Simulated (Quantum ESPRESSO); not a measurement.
# Tunnelling between two Pt(100) surfaces across 6 Å of vacuum: fall with parallel momentum and conductance per area

A transmission calculation for a metal–vacuum–metal junction is cheapest at normal incidence, where one wavevector is enough. The conductance of a flat tunnelling contact, however, is a sum over all wavevectors parallel to the surface. For two platinum (100) faces 6 Å apart, the question is how much of that sum can be had from the single value at the centre of the surface zone.

Of the inputs below, only the work function and $T_0$ are results of a calculation. The gap, the layer spacing, the cell area and the wavevector are set by the cell and the mesh chosen for [2]. The slab that gives $\phi$ has a slightly smaller surface cell than the junction, so $\phi$ does not belong to exactly the same surface. Two constants complete the list. The transmission counts one spin; the factor 2 in $G_0=2e^2/h$ supplies the other.

| quantity | symbol | value | unit | origin |
| --- | --- | --- | --- | --- |
| work function of Pt(100), from a free slab | $\phi$ | 6.082 | eV | computed [1] |
| gap between the outermost atomic planes | $g$ | 6.000 | Å | computed [2] |
| spacing of the atomic layers | $d$ | 1.985 | Å | computed [2] |
| area of the surface cell | $A$ | 7.880 | Å² | computed [2] |
| transmission at zero parallel momentum, Fermi level | $T_0$ | 0.02666 | – | computed [2] |
| length of a parallel wavevector of the mesh | $q$ | 0.3730 | 1/Å | computed [2] |

[1] Computed: Quantum ESPRESSO 7.5, plane-wave DFT, LDA, GBRV ultrasoft pseudopotentials.

[2] Computed: Quantum ESPRESSO 7.5, transmission by pwcond, lead and junction from one cell; plane-wave DFT, LDA, GBRV ultrasoft pseudopotentials.

Constants: $\hbar^2/2m_0$ = 3.81 eV Å²; $G_0$ = 7.7481×10⁻⁵ S.

## A student's solution (contains a mistake)

> The decay constant in the vacuum is
>
> $$\kappa=\sqrt{\frac{\phi}{\hbar^2/2m_0}}=\sqrt{\frac{6.082\ \text{eV}}{3.81\ \text{eV Å}^2}}=1.263\ \text{Å}^{-1}.$$
>
> The barrier runs between the jellium edges, so $s=g-d=6.000-1.985=4.015$ Å.
>
> An electron with parallel wavevector $q$ decays faster, with constant $\kappa+q$. Compared with normal incidence, the transmission gains a factor $e^{-2sq}$:
>
> $$T(q)=0.02666\times\exp(-2\times4.015\times0.3730)=0.00133.$$
>
> Only a very small spot at the centre of the zone conducts.

## The tutor's comments

The decay constant and the width are right. The mistake is the sum $\kappa+q$. Energies add, and each energy goes with the square of a wavevector, so it is the squares that add.

A check of units does not catch this, but the shape of the result does. A factor $e^{-2sk}$ starts to fall linearly in the length $k$, which puts a cusp at the centre of the zone. The vacuum knows the parallel motion only through its energy, proportional to $k^2$, so its decay factor must be flat at the centre.

### The fall with parallel momentum

Take the vacuum potential as constant, at height $\phi$ above the Fermi level. At the Fermi level the Schrödinger equation reads

$$-\frac{\hbar^2}{2m_0}\nabla^2\psi+\phi\,\psi=0 .$$

The junction is periodic along the surface, so parallel momentum is conserved up to a reciprocal lattice vector. The components with such a vector added decay faster and are dropped. With $\psi=e^{i\mathbf k\cdot\mathbf r}\chi(z)$,

$$\chi''=(\kappa^2+k^2)\,\chi,\qquad \chi\propto e^{-z\sqrt{\kappa^2+k^2}} .$$

The transmission goes as the square of the amplitude that survives the width $s$. Repeated reflections inside a thick barrier are neglected, and the coupling to the metal is taken as independent of $k$. Dividing by the value at $k=0$ then removes the prefactor:

$$T(k)=T_0\exp\!\left[-2s\left(\sqrt{\kappa^2+k^2}-\kappa\right)\right].$$

Each jellium edge lies half a layer spacing outside the outermost atomic plane, which gives $s=g-d$.

### The sum over the zone

The conductance per area is

$$\frac{G}{A}=\frac{2e^2}{h}\int\frac{d^2k}{(2\pi)^2}\,T(k),$$

provided the metal has an open state at every $k$ that matters. With $u=\sqrt{\kappa^2+k^2}$ and $k\,dk=u\,du$, and with the integral extended to infinity,

$$\int\frac{d^2k}{(2\pi)^2}\frac{T(k)}{T_0}=\frac{1}{2\pi}\int_\kappa^\infty u\,e^{-2s(u-\kappa)}\,du=\frac{1}{2\pi}\left(\frac{\kappa}{2s}+\frac{1}{4s^2}\right)=\frac{\kappa}{4\pi s}\left(1+\frac{1}{2\kappa s}\right).$$

This is the effective number of channels per area. Multiplied by the cell area $A$, it becomes the share $f$ of the surface zone that would carry the same current if it transmitted $T_0$ throughout.

### The working redone

At the chosen wavevector, $\sqrt{\kappa^2+q^2}=\sqrt{1.734}=1.317$ Å⁻¹, which exceeds $\kappa$ by 0.05393 Å⁻¹. Hence

$$T(q)=0.02666\times\exp(-2\times4.015\times0.05393)=0.0173 .$$

For the share of the zone, $2\kappa s=10.14$, so the bracket is $1+0.09860=1.099$, and $4\pi s=50.45$ Å:

$$f=\frac{1.263\times1.099}{50.45}\times7.880=0.217 .$$

The zone mean of the transmission is

$$\bar T=T_0f=0.02666\times0.217=0.00579,$$

and with $1\ \text{m}^2=10^{20}\ \text{Å}^2$ the conductance per area is

$$\frac{G}{A}=\frac{G_0\bar T}{A}=\frac{7.7481\times10^{-5}\ \text{S}\times0.00579}{7.880\ \text{Å}^2}\times10^{20}\ \frac{\text{Å}^2}{\text{m}^2}=5.69\times10^{12}\ \text{S/m}^2 .$$

One further number tests the barrier itself. If $T_0$ were simply $e^{-2\kappa s_\text{eff}}$, with the full height $\phi$, the width would be

$$s_\text{eff}=-\frac{\ln 0.02666}{2\times1.263}=1.43\ \text{Å}.$$

### Against the full calculation

The reference is the plane-wave LDA transmission calculation from which $T_0$ is also taken. The comparison therefore tests the fall with $k$, not the absolute size.

| quantity | by hand | reference | unit | hand value less reference |
| --- | --- | --- | --- | --- |
| transmission at the chosen wavevector | 0.0173 | 0.0170 (a) | – | +3.0×10⁻⁴ (+1.8 %) |
| zone mean; reference: weighted sum over the whole mesh | 0.00579 | 0.00536 (a) | – | +4.3×10⁻⁴ (+8.0 %) |

(a) Full calculation, as in [2].

The conductance per area is proportional to the zone mean and carries the same 8.0 % excess. The smaller cell behind $\phi$ is an unlikely cause. The estimate of the mean grows roughly in proportion to $\kappa$, and $\kappa$ only as the square root of $\phi$, so the work function would have to be lower by well over a tenth to remove the excess. So slight a difference in the cell should shift it by far less (argued). The points nearest the centre show what lies behind that figure.

Computed transmission at the points of the mesh nearest the centre (computed: Quantum ESPRESSO 7.5, transmission by pwcond, lead and junction from one cell; plane-wave DFT, LDA, GBRV ultrasoft pseudopotentials):

| /k/ (1/Å) | weight | T | open channels |
| --- | --- | --- | --- |
| 0 | 0.006944 | 0.02666 | 4 |
| 0.1865 | 0.02778 | 0.04925 | 2 |
| 0.2638 | 0.02778 | 0.02470 | 2 |
| 0.3730 | 0.02778 | 0.01696 | 2 |
| 0.4171 | 0.05556 | 0.01452 | 2 |
| 0.5276 | 0.02778 | 0.009331 | 2 |
| 0.5596 | 0.02778 | 0.008422 | 3 |
| 0.5898 | 0.05556 | 0.01075 | 2 |

At 0.1865 Å⁻¹ the formula allows a loss of about a tenth; the full calculation nearly doubles instead. With its weight, this one entry supplies about a quarter of the whole reference sum. Put the smooth value in its place, and the estimate would be roughly a quarter too high. The close agreement of the means thus rests partly on cancellation: the peak makes up for transmission that is, on balance, lower than the formula's over the rest of the zone. Extending the integral beyond the zone edge adds at most a few per cent to the estimate.

The reference is itself uncertain. The conducting spot has a radius of only about three mesh steps, and a peak caught by one set of equivalent points may be weighted badly. Halving its height would lower the reference by about an eighth, more than the present miss.

## What this says about platinum

The vacuum sets the general width of the conducting spot, and a rectangle describes that width fairly well although it is a poor picture of the barrier. The implied width of 1.43 Å is far short of 4.015 Å; even a prefactor of ten would lengthen it by only about 0.9 Å. The real barrier is rounded and lower than the work function. For a smooth barrier with local decay constant $\kappa(z)$, expansion at small $k$ gives

$$-2\int\!\sqrt{\kappa(z)^2+k^2}\,dz\approx-2\int\!\kappa(z)\,dz-k^2\!\int\!\frac{dz}{\kappa(z)} .$$

The first term sets the size of $T_0$, the second the fall with $k$. A lower barrier raises the second integral and a narrower one reduces it, so the two errors of the rectangle can offset each other (argued). Narrowing alone is not enough: a full-height barrier 1.43 Å wide would lose only about a seventh of the transmission at $q$, whereas the full calculation loses more than a third.

The departures from the smooth fall belong to the metal. Between the centre and 0.2638 Å⁻¹ the open channels drop from four to two, yet the transmission hardly changes, so counting channels does not predict the current. The extra channels at the centre are probably d states whose nodes along the surface couple them weakly to the vacuum (conjectured). The peak at 0.1865 Å⁻¹ fits a surface resonance: on two identical faces such states meet at the same energy and wavevector, and transmit strongly (argued).

That peak is also the feature least safely carried over to an experiment. The electrodes here are unrelaxed bulk cuts, while clean Pt(100) reconstructs into a nearly hexagonal top layer, which alters the surface states. For this face and this gap, one normal-incidence value gives a useful first conductance, partly thanks to a cancellation; a resonance falling on the centre of the zone would spoil it.

Measured cost of this study's runs, whether or not they are used above (Pt), on shared hosts:

| program | run | level | atoms | k-mesh | cutoff | hardware | wall time |
| --- | --- | --- | --- | --- | --- | --- | --- |
| Quantum ESPRESSO's pw.x | relaxation of atoms | PBE | 7 | 10×10×1 | 40 Ry | 8 MPI ranks of Arm Neoverse V2 | 4.1 min |
| Quantum ESPRESSO's pp.x | post-processing | LDA | 7 | – | – | 8 MPI ranks of Arm Neoverse V2 | 0.76 s |
| Quantum ESPRESSO's pw.x | SCF | LDA | 16 | 8×8×1 | 40 Ry | 4 MPI ranks of Arm Neoverse V2 | 3.2 min |
| Quantum ESPRESSO's pwcond.x | transmission | LDA | 16 | – | – | 4 MPI ranks of Arm Neoverse V2 | 2 min |

Each time is that of one step. Some steps read the files of earlier runs, which need not all be listed here.
